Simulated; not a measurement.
# Calculated records

```
1T-CaCl2 monolayer in a perpendicular field
1.0
     4.07010    0.00000    0.00000
    -2.03505    3.52481    0.00000
     0.00000    0.00000   20.83954
Cl Ca
2 1
Direct
  0.66667 0.33333 0.43187
  0.33333 0.66667 0.56813
  0.00000 0.00000 0.50000
# method: plane-wave DFT, PBE-D3(BJ), built-in PAW (and 2 further levels or steps)
# program: unnamed code
# settings of one run: cutoff 420 eV, 12×12×1 k-mesh, smearing width 0.05 eV, 1 layers, stack 1T-CaCl2 monolayer
# cost: 9 runs, 2.1 min in all on 2 threads of Arm Neoverse V1, shared host (the runs of this entry)
# notes: The program’s warnings: xc potential rough in thin density. Semilocal functionals give gaps that are too small, and excitons are not included.
# gap without field: 5.79 eV
# ionisation energy, upper face: 8.22 eV
# electron affinity, upper face: 2.42 eV
# equivalent conductor thickness, atoms held: 3.63 Å
```

[Logs are printed without paths, hosts, clocks, repeated set-up lines and the standing remarks that a program may print on its own settings, such as how far it seeks lower states.]

[Hosts, paths, dates, database ids (printed as entryN), source tags and the programs' standing remarks are cut or masked in the printed files.]

[Maps of the electrostatic potential energy from the program leave out the sawtooth potential of an applied field or a dipole correction, so their vacuum need not be flat; planar profiles and work functions include it.]
